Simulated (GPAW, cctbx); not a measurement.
# How far are the atoms of SrNbO3 from free atoms?

Question: by how much does bonding change the X-ray structure factors of SrNbO3, how firmly does DFT give the change, and what does a routine refinement make of it?

The structure was built from the perovskite structure type, with a starting volume within about 10 % of a database entry's, and then relaxed; it need not be the stable form. All numbers below are calculated.

**1. Find the equilibrium geometry**

The density hangs on the geometry, so cell and atoms are relaxed first, with the symmetry held. The cutoff is set higher than for the density because stress converges slowly with plane waves.

Settings: GPAW 26.7.0, PBE, 900 eV, 4×4×4 k-points, Fermi–Dirac width 0.05 eV, BFGS to 0.03 eV/Å.

```text
cell
1.0
     4.084005050    0.000000000    0.000000000
     0.000000000    4.084005050    0.000000000
     0.000000000    0.000000000    4.084005050
Sr Nb O
1 1 3
Direct
0.000000000 0.000000000 0.000000000
0.500000000 0.500000000 0.500000000
0.000000000 0.500000000 0.500000000
0.500000000 0.000000000 0.500000000
0.500000000 0.500000000 0.000000000
```

```console
$ OMP_NUM_THREADS=1 mpirun -n 4 gpaw python run.py > gpaw.log
```

```text
BFGS:    0      -41.766967        0.240085
BFGS:    1      -41.769285        0.212488
BFGS:    2      -41.777178        0.012086
cell  4.0597 4.0597 4.0597  90.00 90.00 90.00
volume 66.909 A^3, largest force 0.000 eV/A, largest stress 0.14 GPa
```

After 2 steps the volume has changed by -1.8 % and the energy by -0.010 eV; the largest stress left is 0.14 GPa. It took 18 s on 4 cores of AMD EPYC 9R14 (Zen 4) (shared host), peak memory 0.85 GiB.

Relaxed structure: Pm-3m (no. 221), a = 4.0597 Å, b = 4.0597 Å, c = 4.0597 Å, α = 90.00°, β = 90.00°, γ = 90.00°.

| atom | mult. | x | y | z |
| --- | --- | --- | --- | --- |
| Nb1 | 1 | 1/2 | 1/2 | 1/2 |
| Sr1 | 1 | 0 | 0 | 0 |
| O1 | 3 | 0 | 1/2 | 1/2 |

**2. The all-electron density**

X-rays see the whole electron density, so the PAW density is rebuilt with its core regions. Subtracting spherical free atoms from the same code cancels the cores and leaves the deformation density Δρ, the part due to bonding.

Settings: PBE, 550 eV, 5×5×5 k-points, Fermi–Dirac width 0.05 eV; primitive cell of 5 atoms.

```console
$ OMP_NUM_THREADS=1 mpirun -n 4 gpaw python run.py > gpaw.log
```

```text
|iter:   1|       0s |  -47.280986 | +0.11 |       |
|iter:   2|       0s |  -45.544639 | -1.37 | -0.86 |
|iter:   3|       0s |  -41.307014 | -0.17 | -0.92 |
...
|iter:   8|       1s |  -41.271260c| -5.99 | -3.56 |
|iter:   9|       2s |  -41.271262c| -7.26 | -4.14c|
|iter:  10|       2s |  -41.271262c| -7.87c| -5.10c|
```

```text
grid (48, 48, 48)  electrons 103.000  moved by bonding 1.475 e
deformation density beyond 0.5 A of the nuclei: max 0.276, min -0.185 e/A^3
atom        x       y       z   Voronoi charge  moment
Nb1    0.5000  0.5000  0.5000      0.699       0.00
Sr2    0.0000  0.0000  0.0000      0.309       0.00
O 3    0.0000  0.5000  0.5000     -0.336       0.00
O 4    0.5000  0.0000  0.5000     -0.336       0.00
O 5    0.5000  0.5000  0.0000     -0.336       0.00
mean inner potential of superposed free atoms 20.853 V
total magnetic moment 0.000 muB
```

Deformation density in a plane through the shortest contact of the Nb atom at the origin, in 0.01 e/Å³ (clipped at ±99); x from -1.6 to 3.6 Å, y from 2.4 down to -2.4 Å:

```text
 -3  -1   4  13   .   .  15   6  -1  -3  -4  -4  -3   0   7  17
 -3  -1   5  10   .   .   9   6  -1  -3  -4  -4  -3   0   6   5
 -3  -2   4  12  21  21  15   5  -1  -3  -3  -3  -3   0   7  17
 -1  -1  -1   5  12  13   7   0  -1  -1  -1  -1  -1  -1   1   8
  6   1  -5 -12 -15 -15 -12  -6   0   6   6   6   5  -1  -8 -13
 18  11  -9 -13   .   . -11 -12   8  18   .   .  17   5 -14  -8
 22  16 -10 -14   .   . -10 -14  13  26   .   .  27   9 -16  -5
 18  11  -9 -13   .   . -11 -12   8  18   .   .  17   5 -14  -8
  6   1  -5 -12 -15 -15 -12  -6   0   6   6   6   5  -1  -8 -13
 -1  -1  -1   5  12  13   7   0  -1  -1  -1  -1  -1  -1   1   8
 -3  -2   4  12  21  21  15   5  -1  -3  -3  -3  -3   0   7  17
 -3  -1   5  10   .   .   9   6  -1  -3  -4  -4  -3   0   6   5
 -3  -1   4  13   .   .  15   6  -1  -3  -4  -4  -3   0   7  17
```

Atoms in or within 0.15 Å of the plane: Nb (0.0, 0.0), O (2.0, 0.0), O (0.0, 2.0), O (0.0, -2.0) Å. Dots mark points within about 0.45 Å of a nucleus; large values next to them are atomic features.

O gains most (-0.34 e) and Nb loses most (+0.70 e); O is the most electronegative element, but the order of the others doesn't follow electronegativity. Such charges fall far short of formal ones, since overlapping free atoms already put density on their neighbours. Along the shortest contact from the Nb atom at the map's origin, Nb–O at 2.03 Å, Δρ is -0.01 e/Å³ at the midpoint and highest, +0.28, 1.44 Å from Nb (points within 0.5 Å of a nucleus left out): little sits at the middle, as in a polar contact, whose build-up shifts to the more electronegative atom. At the midpoints of other shortest contacts it is -0.01 (Sr–O, 2.87 Å) and -0.02 (O–O, 2.87 Å) e/Å³. Point values carry grid noise of about 0.01 e/Å³. The run needed 10 iterations, 8.2 s.

**3. Structure factors**

The Fourier components of Δρ, added to those of the free atoms, give the static X-ray structure factors; the Mott–Bethe relation turns them into the Fourier components V of the potential that fast electrons feel.

```text
static structure factors of the conventional cell: F in electrons, V (Mott-Bethe) in volts
   h  k  l      d  |F| table  |F| free   |F| DFT   change   |V| free  |V| DFT  change %
   0  1  0  4.0597     9.899     9.783     9.867    0.084     1.374    1.279     -6.9
   0  1  1  2.8706    58.660    58.685    58.155   -0.530     6.952    7.251      4.3
   1  1  1  2.3439    13.982    13.886    14.936    1.049     2.677    2.282    -14.7
   0  2  0  2.0298    72.705    72.585    73.040    0.455     8.585    8.457     -1.5
   0  2  1  1.8156     6.363     6.330     6.421    0.091     1.055    1.034     -2.0
   1  2  1  1.6574    49.389    49.410    49.308   -0.102     4.063    4.082      0.5
   0  2  2  1.4353    60.471    60.518    60.584    0.066     5.995    5.986     -0.2
   1  2  2  1.3532     4.906     4.948     4.981    0.033     0.759    0.755     -0.5
   0  3  0  1.3532     4.906     4.948     5.223    0.275     0.759    0.725     -4.5
   0  3  1  1.2838    44.115    44.168    44.322    0.154     3.029    3.012     -0.6
   1  3  1  1.2240     7.282     7.257     7.091   -0.166     1.411    1.428      1.2
   2  2  2  1.1719    53.385    53.462    53.451   -0.010     4.661    4.662      0.0
   0  3  2  1.1260     4.131     4.198     4.337    0.139     0.591    0.579     -2.0
   1  3  2  1.0850    40.608    40.614    40.670    0.056     2.451    2.446     -0.2
```

The largest X-ray change is +1.05 e on 111, 7.6 % of |F|. For electrons V goes as (Z − F)/g², so a change of F counts against Z − F, which is small at low angle and wherever the atoms' terms cancel: |V| of 111 moves by -14.7 % (2.68 to 2.28 V) against +7.6 % in |F|. The tabulated Hartree–Fock atoms differ from the free DFT atoms by up to 0.12 e, so the choice of reference atom matters too.

**4. Convergence**

Cutoff and k-mesh: one is changed at a time, to find what the result needs.

| run | ΔF 111 (e) | ΔF 011 (e) | ΔF 020 (e) | q(O) (e) | moved (e) | time |
| --- | --- | --- | --- | --- | --- | --- |
| 550 eV 5×5×5 | +1.049 | -0.530 | +0.455 | -0.336 | 1.475 | 8.2 s |
| 250 eV 5×5×5 | +0.576 | -0.386 | -0.067 | -0.292 | 2.027 | 5.5 s |
| 350 eV 5×5×5 | +0.942 | -0.499 | +0.333 | -0.325 | 1.615 | 6.4 s |
| 750 eV 5×5×5 | +1.053 | -0.532 | +0.459 | -0.337 | 1.469 | 9.3 s |
| 550 eV 2×2×2 | +1.072 | -0.553 | +0.446 | -0.348 | 1.504 | 7.3 s |
| 550 eV 3×3×3 | +1.051 | -0.531 | +0.454 | -0.337 | 1.478 | 7 s |

Within 0.02 e of the base on all three: 550 eV 3×3×3 and 750 eV 5×5×5. The largest error, 0.522 e, comes with 250 eV 5×5×5. The moved charge is off by up to 37 % among these runs. Times are from shared hosts.

**5. Refining ordinary atoms against data with bonding**

Routine crystallography fits spherical atoms. To see the bias, intensities are simulated from tabulated atoms plus the DFT change ΔF, so that bonding alone can misfit (3070 reflections of the full sphere, merged to the counts below, to 0.45 Å, 0.5 % proportional noise plus counting noise, assumed isotropic U as listed, Δρ smeared by the mean U) and refined with cctbx over different ranges.

```csv
range,data,R1,GooF,U Nb1 (true 0.0088),U Sr1 (true 0.009),U O1 (true 0.0145),largest shift (Å),"Δρ max, min (e/Å³)"
all data,109,0.0041,2.25,0.0088,0.0090,0.0144,0.0000,"0.26, -0.17"
"low resolution, d > 0.84",23,0.0059,4.74,0.0087,0.0089,0.0143,0.0000,"0.25, -0.11"
"high order, d < 0.75",77,0.0025,0.95,0.0088,0.0090,0.0144,0.0000,"0.07, -0.10"
"occupancies free, d > 0.7",36,0.0042,3.02,0.0087,0.0090,0.0164,0.0000,"0.14, -0.13"
```

With all data GooF is 2.25, so the misfit of spherical atoms stands above the noise; the top residual peak lies 0.63 Å from O and 1.40 Å from Nb. No U is off by more than 3 s.u. at low resolution. Symmetry fixes every coordinate, so the shifts are zero by construction. With Nb1 held at 1 and the scale free, the other occupancies refine to Sr1 1.000(0.002) and O1 1.040(0.009), on sites that are all full: they absorb part of the misfit, and only ratios to the fixed site mean anything.

**6. Answer**

Bonding moves 1.48 e in the primitive cell of SrNbO3 and changes the structure factors of the conventional cell in the table above by at most 1.05 e (111, 7.6 %). The shortest bond, Nb–O, has Δρ = -0.01 e/Å³ at its midpoint, low for a shared bond; with the charge transfer this is a polar contact. Within 0.02 e of the base on all three: 550 eV 3×3×3 and 750 eV 5×5×5. The largest error, 0.522 e, comes with 250 eV 5×5×5. The moved charge is off by up to 37 % among these runs. With all data GooF is 2.25, so the misfit of spherical atoms stands above the noise. Limits: static density, frozen cores, no spin–orbit coupling.

[Outputs are excerpts: Python notices, other lines and further rows are left out; steps that failed or that the build refused (PBEsol, TPSS) are not shown.]

[Logs are printed without paths, hosts, clocks, repeated set-up lines and the standing remarks that a program may print on its own settings, such as how far it seeks lower states.]
